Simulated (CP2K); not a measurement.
# Core excitations of allene

Wanted: line positions and strengths at the C K edge of allene.

Main program and level: CP2K 2026.2; linear-response TDDFT with core-valence separation, all-electron GAPW.

### 1. Starting point

Bond lengths: C1–C2 1.297 Å, C2–C3 1.297 Å, C1–H4 1.084 Å, C1–H5 1.084 Å, C3–H6 1.084 Å, C3–H7 1.084 Å. Angles: C1–C2–C3 180.0°, C2–C1–H4 120.7°, C2–C1–H5 120.7°, H4–C1–H5 118.7°, C2–C3–H6 120.7°, C2–C3–H7 120.7°, H6–C3–H7 118.7°.

### 2. Relaxing the start structure

The start structure is a rough guess, built from the bonding pattern.

run.inp reads:

```
&GLOBAL
  PROJECT mol
  RUN_TYPE GEO_OPT
  PRINT_LEVEL LOW
  PREFERRED_DIAG_LIBRARY SCALAPACK
&END GLOBAL
&MOTION
  &GEO_OPT
    OPTIMIZER BFGS
    MAX_ITER 60
    MAX_FORCE 6.0E-4
    MAX_DR 6.0E-3
    RMS_DR 3.0E-3
  &END GEO_OPT
&END MOTION
&FORCE_EVAL
  &DFT
    BASIS_SET_FILE_NAME BASIS_MOLOPT_UZH
    POTENTIAL_FILE_NAME POTENTIAL_UZH
    CHARGE 0
    &MGRID
      CUTOFF 320
      REL_CUTOFF 40
    &END MGRID
    &SCF
      EPS_SCF 1.0E-6
      MAX_SCF 60
    &END SCF
    &XC
      &XC_FUNCTIONAL PBE
      &END XC_FUNCTIONAL
    &END XC
  &END DFT
  &SUBSYS
    &CELL
      ABC 11 11 11
      PERIODIC XYZ
    &END CELL
    &TOPOLOGY
      &CENTER_COORDINATES
      &END CENTER_COORDINATES
    &END TOPOLOGY
    &COORD
      C     1.297200    0.008400   -0.000400
      C    -0.000000   -0.000000    0.000000
      C    -1.297200   -0.008400    0.000400
      H     1.854200   -0.659600   -0.647000
      H     1.845800    0.683700    0.646000
      H    -1.854400    0.636000   -0.669600
      H    -1.845600   -0.660100    0.670700
    &END COORD
    &KIND C
      BASIS_SET TZV2P-MOLOPT-PBE-GTH-q4
      POTENTIAL GTH-PBE-q4
    &END KIND
    &KIND H
      BASIS_SET TZV2P-MOLOPT-PBE-GTH-q1
      POTENTIAL GTH-PBE-q1
    &END KIND
  &END SUBSYS
&END FORCE_EVAL
```

Launch:

```bash
> OMP_NUM_THREADS=2 cp2k.psmp -i run.inp -o run.out
```

Numbers of over 12 decimals in the logs are rounded to 6 here.

What it wrote:

```text
 [... set-up and first SCF ...]
    13 DIIS/Diag.  0.47E-06    0.7     0.00000037       -19.3728373968 -3.71E-11
  *** SCF run converged in    13 steps ***
  Electronic density on regular grids:        -16.0000000000       -0.0000000000
  Core density on regular grids:               15.9999999987       -0.0000000013
  Total charge density on r-space grids:       -0.0000000013
  Total charge density g-space grids:          -0.0000000013
  Overlap energy of the core charge distribution:               5.50608e-06
[...]
Total charge density on r-space grids:       -0.0000000010
  Total charge density g-space grids:          -0.0000000010
  Overlap energy of the core charge distribution:               4.29469e-06
  Self energy of the core charge distribution:                -45.620363
  Core Hamiltonian energy:                                     14.351818
  Hartree energy:                                              18.452820
  Exchange-correlation energy:                                 -6.557707
  Total energy:                                               -19.373427
 ENERGY| Total FORCE_EVAL ( QS ) energy [hartree]            -19.373427
```

It took 38 s on 2 threads of Arm Neoverse V1, shared host; peak memory 0.73 GiB.

The optimisation converged. Bond lengths (Å): C1–C2 1.309, C2–C3 1.309, C–H 1.092.

### 3. C K edge, PBEh(45%), aug-cc-pVTZ

One atom of each bonding pattern is excited: C1 (bonded to C and 2 H), counted 2 times and C2 (bonded to 2 C).

run.inp reads:

```
&GLOBAL
  PROJECT mol
  RUN_TYPE ENERGY
  PRINT_LEVEL LOW
  PREFERRED_DIAG_LIBRARY SCALAPACK
&END GLOBAL
&FORCE_EVAL
  &DFT
    BASIS_SET_FILE_NAME EMSL_BASIS_SETS
    POTENTIAL_FILE_NAME POTENTIAL
    AUTO_BASIS RI_XAS MEDIUM
    CHARGE 0
    &MGRID
      CUTOFF 300
      REL_CUTOFF 50
      NGRIDS 5
    &END MGRID
    &QS
      METHOD GAPW
    &END QS
    &POISSON
      PERIODIC NONE
      PSOLVER WAVELET
    &END POISSON
    &SCF
      SCF_GUESS ATOMIC
      EPS_SCF 1.0E-07
      MAX_SCF 60
    &END SCF
    &XC
      &XC_FUNCTIONAL
        &HYB_GGA_XC_PBEH
          _BETA 0.45
        &END HYB_GGA_XC_PBEH
      &END XC_FUNCTIONAL
      &HF
        FRACTION 0.45
        &MEMORY
          MAX_MEMORY 3000
        &END MEMORY
      &END HF
    &END XC
    &XAS_TDP
      &DONOR_STATES
        DEFINE_EXCITED BY_INDEX
        ATOM_LIST 1 2
        STATE_TYPES 1s 1s
        N_SEARCH 3
        LOCALIZE
      &END DONOR_STATES
      TAMM_DANCOFF T
      N_EXCITED 30
      GRID C 150 200
      &KERNEL
        RI_REGION 3
        &XC_FUNCTIONAL
          &HYB_GGA_XC_PBEH
            _BETA 0.45
          &END HYB_GGA_XC_PBEH
        &END XC_FUNCTIONAL
        &EXACT_EXCHANGE
          FRACTION 0.45
        &END EXACT_EXCHANGE
      &END KERNEL
    &END XAS_TDP
    &LOCALIZE
    &END LOCALIZE
  &END DFT
  &SUBSYS
    &CELL
      ABC 12 12 12
      PERIODIC NONE
    &END CELL
    &TOPOLOGY
      &CENTER_COORDINATES
      &END CENTER_COORDINATES
    &END TOPOLOGY
    &COORD
      C     1.309228    0.008337   -0.000275
      C    -0.000014    0.001036   -0.000047
      C    -1.309254   -0.007524    0.000592
      H     1.879055   -0.660598   -0.648259
      H     1.871732    0.683430    0.647569
      H    -1.880261    0.635946   -0.671449
      H    -1.870486   -0.660627    0.671869
    &END COORD
    &KIND C
      BASIS_SET aug-cc-pVTZ
      POTENTIAL ALL
    &END KIND
    &KIND H
      BASIS_SET aug-cc-pVTZ
      POTENTIAL ALL
    &END KIND
  &END SUBSYS
&END FORCE_EVAL
```

What it wrote:

```text
[banner, memory and clock lines left out]
 [... set-up lines ...]
 [... banner ...]
 TOTAL NUMBERS AND MAXIMUM NUMBERS
  Total number of            - Atomic kinds:                                   2
                             - Atoms:                                          7
                             - Shell sets:                                    75
                             - Shells:                                        78
                             - Primitive Cartesian functions:                110
                             - Cartesian basis functions:                    265
                             - Spherical basis functions:                    230
  Maximum angular momentum of the orbital basis functions:                     3
 SCF PARAMETERS         Density guess:                                    ATOMIC
                        max_scf:                                              60
                        max_scf_history:                                       0
                        max_diis:                                              4
                        eps_scf:                                        1.00E-07
                        eps_scf_history:                                0.00E+00
                        eps_diis:                                       1.00E-01
                        eps_eigval:                                     1.00E-05
                        level_shift [a.u.]:                             0.000000
                        Mixing method:                           DIRECT_P_MIXING
                        No outer SCF
 Extrapolation method: initial_guess
 Number of electrons:                                                         22
 Number of occupied orbitals:                                                 11
 Number of molecular orbitals:                                                11
 Number of orbital functions:                                                230
 Number of independent orbital functions:                                    230
 SCF WAVEFUNCTION OPTIMIZATION
  Step     Update method      Time    Convergence         Total energy    Change
     1 P_Mix/Diag. 0.40E+00   17.9     0.43657292      -117.1237116974 -1.17E+02
     2 P_Mix/Diag. 0.40E+00    3.4     0.21848078      -116.7970521592  3.27E-01
     3 P_Mix/Diag. 0.40E+00    3.4     0.11606984      -116.6625930446  1.34E-01
     4 P_Mix/Diag. 0.40E+00    3.3     0.06754651      -116.6064638987  5.61E-02
     5 DIIS/Diag.  0.68E-02    3.4     0.04833911      -116.5819948259  2.45E-02
     6 DIIS/Diag.  0.94E-03    3.3     0.00048956      -116.5589703400  2.30E-02
     7 DIIS/Diag.  0.79E-03    3.3     0.00127466      -116.5589715022 -1.16E-06
     8 DIIS/Diag.  0.15E-02    3.4     0.00051398      -116.5589726916 -1.19E-06
     9 DIIS/Diag.  0.22E-03    3.3     0.00010908      -116.5589741316 -1.44E-06
    10 DIIS/Diag.  0.61E-04    3.4     0.00001456      -116.5589742009 -6.93E-08
    11 DIIS/Diag.  0.15E-04    3.5     0.00000504      -116.5589742037 -2.80E-09
    12 DIIS/Diag.  0.54E-05    3.4     0.00000129      -116.5589742038 -1.33E-10
    13 DIIS/Diag.  0.11E-05    3.4     0.00000120      -116.5589742039 -2.63E-11
    14 DIIS/Diag.  0.12E-06    3.4     0.00000006      -116.5589742039 -2.36E-12
  *** SCF run converged in    14 steps ***
  Electronic density on regular grids:        -16.7857618143        5.2142381857
  Core density on regular grids:               22.0000000000       -0.0000000000
  Hard and soft densities (Lebedev):         -137.2750921219     -132.0608540004
  Total Rho_soft + Rho1_hard - Rho1_soft      -21.9999999358
  Total charge density (r-space):               0.0000000642
  Total Rho_soft + Rho0_soft (g-space):         0.0000000340
  Overlap energy of the core charge distribution:               1.87628e-05
  Self energy of the core charge distribution:                -92.980136
  Core Hamiltonian energy:                                    -20.176882
  Hartree energy:                                              38.235523
  Exchange-correlation energy:                                 -4.194914
  Hartree-Fock Exchange energy:                                -7.592921
  GAPW| Exc from hard and soft atomic rho1:                    -5.746617
  GAPW| local Eh = 1 center integrals:                        -24.103046
  Total energy:                                              -116.558974
  !===========================================================================!
  !                              XAS TDP                                      !
  !    Starting TDDFPT driven X-rays absorption spectroscopy calculations     !
  !===========================================================================!
  # Create and initialize the XAS_TDP environment
 LOCALIZE| The spread relative to a set of orbitals is computed
 LOCALIZE| Orbitals to be localized: Those with index between          1 and        3
 LOCALIZE| Spread defined by the Berry phase operator
 LOCALIZE| Optimal unitary transformation generated by Jacobi algorithm
  XAS_TDP| Reference calculation: Restricted Closed-Shell Kohn-Sham
  XAS_TDP| Tamm-Dancoff Approximation (TDA): On
  XAS_TDP| Transition Dipole Representation: VELOCITY
  XAS_TDP| EPS_PGF_XAS: 1.0E-05 (= EPS_PGF_ORB)
  XAS_TDP| EPS_FILTER: 1.0E-10
  XAS_TDP| Radial Grid(s) Info: Kind,  na,  nr
                                   C, 150, 200
  XAS_TDP| RI Region's Radius:  3.00 Ang
  XAS_TDP| XC Kernel Functional(s) used for the kernel:
 [... set-up lines ...]
  XAS_TDP| Exact Exchange Kernel: Yes
  EXACT_EXCHANGE| Scale: 0.450
  EXACT_EXCHANGE| Potential : Coulomb
  EXACT_EXCHANGE| EPS_SCREENING: 1.0E-08
  XAS_TDP| Overlap matrix occupation:  1.00
  # Localizing core orbitals for better identification
    Spread Functional     sum_in -w_i ln(|z_in|^2)    sum_in w_i(1-|z_in|^2)
                          sum_in w_i(1-|z_in|^2)/n
    Initial Spread (Berry) :                13.6311503861       10.7110235218
                                             3.5703411739
    Localization by iterative Jacobi rotation
    Localization  for spin   1 converged in      2 iterations
    Spread Functional     sum_in -w_i ln(|z_in|^2)    sum_in w_i(1-|z_in|^2)
                          sum_in w_i(1-|z_in|^2)/n
    Total Spread (Berry) :                   0.2958854298        0.2955123434
                                             0.0985041145
  # Diagonalize localized MOs wrt the KS matrix in the subspace of each excited
    atom for better donor state identification.
  # Assign the relevant subset of the    3  lowest energy MOs to excited atoms
                    Associated    Associated        Distance to   MO spread (Ang^2)
  Spin  MO index    atom index     atom kind    MO center (Ang)   -w_i ln(|z_ij|^2)
     1         1             2             C          1.347E-07           2.762E-02
     1         2             1             C          3.140E-05           2.762E-02
  # Integrating the xc kernel on the atomic grids ...
      Excited atom, natoms in RI_REGION:
                 1                    5
                 2                    7
  # Computing the RI 3-center Coulomb integrals ...
  # Computing the RI 3-center Exchange integrals for batch    1(/   1) of 2 atoms of kind: C
  # Start of calculations for donor state of type 1s for atom   1 of kind C
    The following localized MO(s) have been associated with the donor state(s)
    based on the overlap with the components of a minimal STO basis:
                                             Spin   MO index     overlap(sum)
                                                1          2          1.01486
    The next best overlap for spin 1 is 0.00000 for MO with index    1
    Mulliken population analysis retricted to the associated MO(s) yields:
                                                  Spin  MO index     charge
                                                     1         2      1.017
    Calculations done:
    First singlet XAS excitation energy (eV):                281.154693
  # Start of calculations for donor state of type 1s for atom   2 of kind C
    The following localized MO(s) have been associated with the donor state(s)
    based on the overlap with the components of a minimal STO basis:
                                             Spin   MO index     overlap(sum)
                                                1          1          1.00719
    The next best overlap for spin 1 is 0.00000 for MO with index    1
    Mulliken population analysis retricted to the associated MO(s) yields:
                                                  Spin  MO index     charge
                                                     1         1      1.008
    Calculations done:
    First singlet XAS excitation energy (eV):                281.378613
  !===========================================================================!
  !     End of TDDFPT driven X-rays absorption spectroscopy calculations      !
  !===========================================================================!
 ENERGY| Total FORCE_EVAL ( QS ) energy [hartree]           -116.558974
```

Elapsed: 75 s, on 2 threads; peak memory 2.8 GiB.

230 basis functions. The leading line of an atom is its first one with 35 % of the strongest within 2.5 eV of its lowest line over the strength cut. The first lines with a strength over 0.0015, states within 0.01 eV together:

```tsv
atom	energy (eV)	states	strength, one atom
C1 (bonded to C and 2 H), 2 alike	281.15	1	0.0477
	282.98	1	0.0041
	283.78	1	0.0033
	284.89	2	0.0150
	285.16	1	0.0057
	285.98	1	0.0026
	286.28	1	0.0036
C2 (bonded to 2 C)	281.38	2	0.1197
	287.93	2	0.0029
	288.11	1	0.0027
	288.46	2	0.0061
	290.97	2	0.0118
	291.23	1	0.0141
	292.59	2	0.0090
```

On this uncorrected scale the thresholds (GW2X ionisation energy less its shift, from the run below) lie at C1 285.9 and C2 286.5 eV; lines above them are discretised continuum.

Broadened with Gaussians of full width 0.5 eV, alike atoms added (oscillator strength per eV; rows of zeros left out):

```tsv
E (eV)	sum	C1	C2
280.50	0.002	0.002	0.000
280.75	0.032	0.029	0.003
281.00	0.183	0.137	0.045
281.25	0.348	0.162	0.186
281.50	0.239	0.048	0.192
281.75	0.053	0.004	0.049
282.00	0.003	0.000	0.003
282.50	0.001	0.001	0.000
282.75	0.008	0.008	0.000
283.00	0.015	0.015	0.000
283.25	0.008	0.008	0.000
283.50	0.006	0.006	0.000
283.75	0.012	0.012	0.000
284.00	0.007	0.007	0.000
284.25	0.002	0.002	0.000
284.50	0.010	0.010	0.000
284.75	0.048	0.048	0.000
285.00	0.066	0.066	0.000
285.25	0.034	0.034	0.000
285.50	0.009	0.008	0.001
285.75	0.008	0.007	0.001
286.00	0.024	0.024	0.000
286.25	0.045	0.045	0.000
286.50	0.041	0.040	0.001
286.75	0.050	0.049	0.002
287.00	0.047	0.046	0.001
287.25	0.019	0.019	0.000
287.50	0.010	0.009	0.001
287.75	0.013	0.008	0.005
288.00	0.018	0.007	0.011
288.25	0.018	0.005	0.013
288.50	0.016	0.004	0.012
288.75	0.006	0.002	0.004
289.00	0.001	0.000	0.000
289.25	0.003	0.003	0.000
289.50	0.035	0.035	0.000
289.75	0.137	0.136	0.000
290.00	0.158	0.158	0.000
290.25	0.055	0.054	0.000
290.50	0.009	0.007	0.002
290.75	0.024	0.009	0.015
291.00	0.055	0.018	0.037
291.25	0.055	0.020	0.036
291.50	0.055	0.042	0.013
291.75	0.062	0.060	0.001
292.00	0.069	0.068	0.000
```

### 4. GW2X correction, C K edge

Changed: GW2X switched on. The orbitals of the earlier run with this functional and basis are copied in, so most of the SCF is skipped.

Edit run.inp of step 3 so:

```diff
@@ -25,3 +25,3 @@
     &SCF
-      SCF_GUESS ATOMIC
+      SCF_GUESS RESTART
       EPS_SCF 1.0E-07
@@ -64,2 +64,4 @@
       &END KERNEL
+      &GW2X
+      &END GW2X
     &END XAS_TDP
```

What it wrote:

```text
 [... SCF ...]
 Total energy:                                              -116.558974
 [...]
  # Start of calculations for donor state of type 1s for atom   1 of kind C
    The following localized MO(s) have been associated with the donor state(s)
    based on the overlap with the components of a minimal STO basis:
                                             Spin   MO index     overlap(sum)
                                                1          2          1.01486
    The next best overlap for spin 1 is 0.00000 for MO with index    1
    Mulliken population analysis retricted to the associated MO(s) yields:
                                                  Spin  MO index     charge
                                                     1         2      1.017
    - GW2X correction for donor MO with spin  1 and MO index    2:
                             iteration                convergence (eV)
                                     1                       12.195171
                                     2                        2.348876
                                     3                        0.033269
                                     4                        0.000006
      Final GW2X shift for this donor MO (eV):   4.502488
    Calculations done:
    First singlet XAS excitation energy (eV):                285.657181
    Ionization potentials for XPS (GW2X):                    290.417964
  # Start of calculations for donor state of type 1s for atom   2 of kind C
    The following localized MO(s) have been associated with the donor state(s)
    based on the overlap with the components of a minimal STO basis:
                                             Spin   MO index     overlap(sum)
                                                1          1          1.00719
    The next best overlap for spin 1 is 0.00000 for MO with index    1
    Mulliken population analysis retricted to the associated MO(s) yields:
                                                  Spin  MO index     charge
                                                     1         1      1.008
    - GW2X correction for donor MO with spin  1 and MO index    1:
                             iteration                convergence (eV)
                                     1                       12.006095
                                     2                        2.638718
                                     3                        0.046097
                                     4                        0.000012
      Final GW2X shift for this donor MO (eV):   4.414254
    Calculations done:
    First singlet XAS excitation energy (eV):                285.792867
    Ionization potentials for XPS (GW2X):                    290.931299
  !===========================================================================!
  !     End of TDDFPT driven X-rays absorption spectroscopy calculations      !
  !===========================================================================!
 ENERGY| Total FORCE_EVAL ( QS ) energy [hartree]           -115.897680
```

Elapsed: 35 s, on 2 threads; peak memory 3.2 GiB.

The closing ENERGY line (-115.898 Ha) differs from the SCF total energy (-116.559 Ha); it is printed after the GW2X step and isn't used here.

Against PBEh(45%) in aug-cc-pVTZ, the leading lines move by +4.51 eV (C1, to 285.66) and +4.41 eV (C2, to 285.79).

```tsv
atom	GW2X shift (eV)	core ionisation energy (eV)	leading line (eV)	term value (eV)
C1	4.50	290.42	285.66	4.76
C2	4.41	290.93	285.79	5.14
```

(Continued in part 2 of 2.)

[Banner, clock and machine lines of the logs are left out without a mark of their own.]

[Logs are printed without paths, hosts, clocks, repeated set-up lines and the standing remarks that a program may print on its own settings, such as how far it seeks lower states.]

[Hosts, paths, dates, database ids (printed as entryN), source tags and the programs' standing remarks are cut or masked in the printed files.]
